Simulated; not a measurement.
## What other settings do to the phonons of Li4HfSc (built on the sites of a database entry of ScCu4Sn)

Aim: a phonon run on Li4HfSc (built on the sites of a database entry of ScCu4Sn) at the usual settings, then tests of other inputs against it.

Main program and level: unnamed code; DFT PBE, scalar-relativistic, plane waves, norm-conserving pseudopotentials.

This is a report of a sequence of runs, with most program output left out.

The structure was built from a prototype and need not be the compound's stable phase.

**1. Starting point**

It takes space group F-43m (No. 216, cubic). The conventional cell has a = 7.706 Å, b = 7.706 Å, c = 7.706 Å, α = 90.00°, β = 90.00°, γ = 90.00°. Nearest to Sc lie 12 Li at 3.20 Å and 4 Hf at 3.34 Å. Nearest to Li lie 6 Li at 2.71 to 2.74 Å and 3 Hf at 3.19 Å and 3 Sc at 3.20 Å. Hf has 12 Li at 3.19 Å and 4 Sc at 3.34 Å nearest. Farther neighbours are not listed.

**2. Zone-centre response**

The cell comes from relaxations at this level that are not shown. The zone centre comes first: it holds the modes that light can see, as far as symmetry allows. No field response is asked, since the mesh shows no gap.

File input.yaml:

```yaml
crystal:
  lattice:
    - [0.0, 3.8528861493, 3.8528861493]
    - [3.8528861493, 0.0, 3.8528861493]
    - [3.8528861493, 3.8528861493, 0.0]
  atoms:
    - { symbol: Sc, position: [0.0, 0.0, 0.0] }
    - { symbol: Li, position: [0.3756749818, 0.3756749818, 0.3756749818] }
    - { symbol: Li, position: [0.8729750546, 0.3756749818, 0.3756749818] }
    - { symbol: Li, position: [0.3756749818, 0.3756749818, 0.8729750546] }
    - { symbol: Li, position: [0.3756749818, 0.8729750546, 0.3756749818] }
    - { symbol: Hf, position: [0.75, 0.75, 0.75] }
kpoints:
  mp_grid: { grid: [8, 8, 8] }
hamiltonian:
  xc: pbe
  pseudopotentials: { kind: nc }
scf:
  occupations: { method: methfessel_paxton, width: 0.2 }
output:
  eigenvalues: true
phonons:
  method: dfpt
```

Run with:

```
$ dft run input.yaml --threads 8 --pin off --max-ram 14336MiB --backend cpu --events-out ev --progress --plain --runs-dir out
```

Elapsed: 96 s, on 8 threads of AMD EPYC 7R13 (Zen 3), shared host; peak memory 6.2 GiB.

Numbers from this step:

| Item | Value |
| --- | --- |
| volume per atom | 19.07 Å³ |
| gap on the k-mesh | 0 eV |
| sum-rule residual before enforcement | 4.11e-4 eV/Å² |
| point group | -43m |
| highest optical mode at the zone centre (no LO-TO term) | 491.4 cm⁻¹ |
| lowest optical zone-centre mode | 110.8 cm⁻¹ |

Patterns of degenerate modes are one choice out of their space. Modes at Γ, with each element's share of the kinetic energy:

```
mode  frequency (cm⁻¹)  symmetry  Sc %  Li %  Hf %
   1               0.0  acoustic    18    11    71
   2               0.0  acoustic    18    11    71
   3               0.0  acoustic    18    11    71
   4             110.8        T2    58    14    28
   5             110.8        T2    58    14    28
   6             110.8        T2    58    14    28
   7             170.0        T2    22    77     1
   8             170.0        T2    22    77     1
   9             170.0        T2    22    77     1
  10             229.4        T1     0   100     0
  11             229.4        T1     0   100     0
  12             229.4        T1     0   100     0
  13             326.9         E     0   100     0
  14             326.9         E     0   100     0
  15             376.7        T2     2    97     0
  16             376.7        T2     2    97     0
  17             376.7        T2     2    97     0
  18             491.4        A1     0   100     0
```

Displacements in mode 5 (110.8 cm⁻¹), the largest set to 1:
```
Sc1  0.75  1.00 -0.99
Li2  0.47  0.61 -0.49
Li3  0.47  0.50 -0.61
Li4  0.62  0.76 -0.76
Li5  0.32  0.65 -0.64
Hf6 -0.26 -0.35  0.35
```

Displacements in mode 9 (170.0 cm⁻¹), the largest set to 1:
```
Sc1  0.00  0.43 -0.11
Li2 -0.24 -0.82 -0.09
Li3  0.24 -0.82 -0.09
Li4 -0.42 -1.00  0.57
Li5  0.42 -1.00  0.58
Hf6  0.00  0.03 -0.01
```

Before it was imposed, the acoustic sum rule was missed by 4.1e-4 eV/Å². Small misses are needed for a sound result but don't prove that mesh and cutoff are converged. The lowest optical mode is real, 111 cm⁻¹.

**3. Response at finite wavevector**

Stability and thermal properties need the whole zone. Linear response on a 2×2×2 q mesh gives force constants as far as a supercell of that size would.

input.yaml: that of step 2 with these lines changed.

```diff
@@ -23 +23,8 @@
   method: dfpt
+  qmesh: [2, 2, 2]
+  temperatures: { t_max: 1000, t_step: 50 }
+  qpath:
+    path:
+      - [[0.0, 0.0, 0.0], [-0.5, -0.5, 0.0], [-0.375, -0.375, 0.25]]
+      - [[-0.375, 0.0, 0.375], [0.0, 0.0, 0.0], [0.0, 0.0, 0.5], [-0.5, -0.25, 0.25], [-0.5, -0.5, 0.0]]
+    npoints: 10
```

Elapsed: 5.4 min, on 8 threads; peak memory 7.3 GiB.

This step gave:

```yaml
sum_rule_residual_before_enforcement: 4.96e-4 eV/Å²
lowest_frequency_on_the_path: -12.56 cm⁻¹
highest_frequency_on_the_path_or_at_a_solved_wavevector: 491.5 cm⁻¹
lowest_mode_on_the_q_mesh_acoustic_modes_at_gamma_apart: -12.56 cm⁻¹
```

Frequencies (cm⁻¹) solved at each irreducible wavevector; negative means imaginary. Frequencies by wavevector, by row:

| q in reciprocal lattice units | star | mode 1 | mode 2 | mode 3 | mode 4 | mode 16 | mode 17 | mode 18 |
| --- | --- | --- | --- | --- | --- | --- | --- | --- |
| 0 0 0 | 1 | 0 | 0 | 0 | 110.8 | 376.7 | 376.7 | 491.4 |
| 0 0 -0.5 | 4 | -12.6 | 44.1 | 44.1 | 97.7 | 360.4 | 360.4 | 458.8 |
| 0 -0.5 -0.5 | 3 | 47.1 | 57 | 57 | 108.9 | 323.7 | 411.8 | 416.1 |

Symmetry leaves 3 wavevectors to solve. The lowest mode among them, the acoustic zeros apart, lies at q = (0, 0, -0.5) and is imaginary, 12.6i cm⁻¹, so the energy falls along it.

**4. Test: one atom moved**

The change under test: one atom moved. Away from rest the second derivatives are not those of a minimum. Against the base run the input also has no q mesh and a cap on SCF iterations.

input.yaml: that of step 3 with these lines changed.

```diff
@@ -6,3 +6,3 @@
   atoms:
-    - { symbol: Sc, position: [0.0, 0.0, 0.0] }
+    - { symbol: Sc, position: [-0.0103818277, 0.0103818277, 0.0103818277] }
     - { symbol: Li, position: [0.3756749818, 0.3756749818, 0.3756749818] }
@@ -19,2 +19,3 @@
   occupations: { method: methfessel_paxton, width: 0.2 }
+  max_iter: 90
 output:
@@ -23,8 +24 @@
   method: dfpt
-  qmesh: [2, 2, 2]
-  temperatures: { t_max: 1000, t_step: 50 }
-  qpath:
-    path:
-      - [[0.0, 0.0, 0.0], [-0.5, -0.5, 0.0], [-0.375, -0.375, 0.25]]
-      - [[-0.375, 0.0, 0.375], [0.0, 0.0, 0.0], [0.0, 0.0, 0.5], [-0.5, -0.25, 0.25], [-0.5, -0.5, 0.0]]
-    npoints: 10
```

Run time: 6 min. Hardware: 8 threads; peak memory 9 GiB.

The run was cut off at the time limit after its SCF cycle had converged; no result of it is taken.

The program's message: “Warning: RAYON_NUM_THREADS=8 ignored (pool sized by the plan → 8); use --threads N
Output fold”

The fault put into the input: an atom off its rest position.

**5. Test: a typed displacement of 0.0005 Å**

The change under test: a typed displacement of 0.0005 Å. A short step drowns in force noise and a long one picks up anharmonic terms. Against the base run the input also has finite displacements, to which this key belongs, in place of linear response, in the unit cell.

input.yaml: that of step 4 with these lines changed.

```diff
@@ -6,3 +6,3 @@
   atoms:
-    - { symbol: Sc, position: [-0.0103818277, 0.0103818277, 0.0103818277] }
+    - { symbol: Sc, position: [0.0, 0.0, 0.0] }
     - { symbol: Li, position: [0.3756749818, 0.3756749818, 0.3756749818] }
@@ -19,3 +19,2 @@
   occupations: { method: methfessel_paxton, width: 0.2 }
-  max_iter: 90
 output:
@@ -23,2 +22,4 @@
 phonons:
-  method: dfpt
+  method: fd
+  supercell: [1, 1, 1]
+  amplitude: 0.0005
```

The job ended after 54 s (8 threads; peak memory 2.1 GiB).

Numbers from this step:

```
sum-rule residual before enforcement : 3.36e-4 eV/Å²
```

Patterns of degenerate modes are one choice out of their space. The modes at Γ (shares of kinetic energy by element, %):

(Unchanged from step 2.)

With finite displacements and a typed displacement of 0.0005 Å in place of linear response, the modes at Γ move by less than 0.1 cm⁻¹.

**6. Summary of results**

```yaml
highest_optical_mode_at_the_zone_centre_no_lo_to_term_base: 491 cm⁻¹
lowest_optical_zone_centre_mode_base: 111 cm⁻¹
highest_optical_mode_at_the_zone_centre_no_lo_to_term_a_typed_displacement_of_0p0005_a: 491 cm⁻¹
lowest_optical_zone_centre_mode_a_typed_displacement_of_0p0005_a: 111 cm⁻¹
```

**Reading.** With one atom moved the run was stopped at its time limit after 359 s, which says nothing on the setting. With finite displacements and a typed displacement of 0.0005 Å in place of linear response, the modes at Γ move by less than 0.1 cm⁻¹. The base run itself has imaginary modes: it ran to its end, but the structure is not a minimum. With no gap, or one that is small against the smearing, the frequencies hang on the k mesh and the smearing, most of all near Kohn anomalies. The phonon runs are without spin polarisation, although the cell has an odd electron count. Spin-orbit coupling is left out, which can matter for the heavy elements here. The starting cell was built on a prototype and not taken from a measurement, so the phase need not exist. These are harmonic frequencies at zero temperature: anharmonic shifts, linewidths and thermal expansion are left out.

[Logs are printed without paths, hosts, clocks, repeated set-up lines and the standing remarks that a program may print on its own settings, such as how far it seeks lower states.]

[Hosts, paths, dates, database ids (printed as entryN), source tags and the programs' standing remarks are cut or masked in the printed files.]
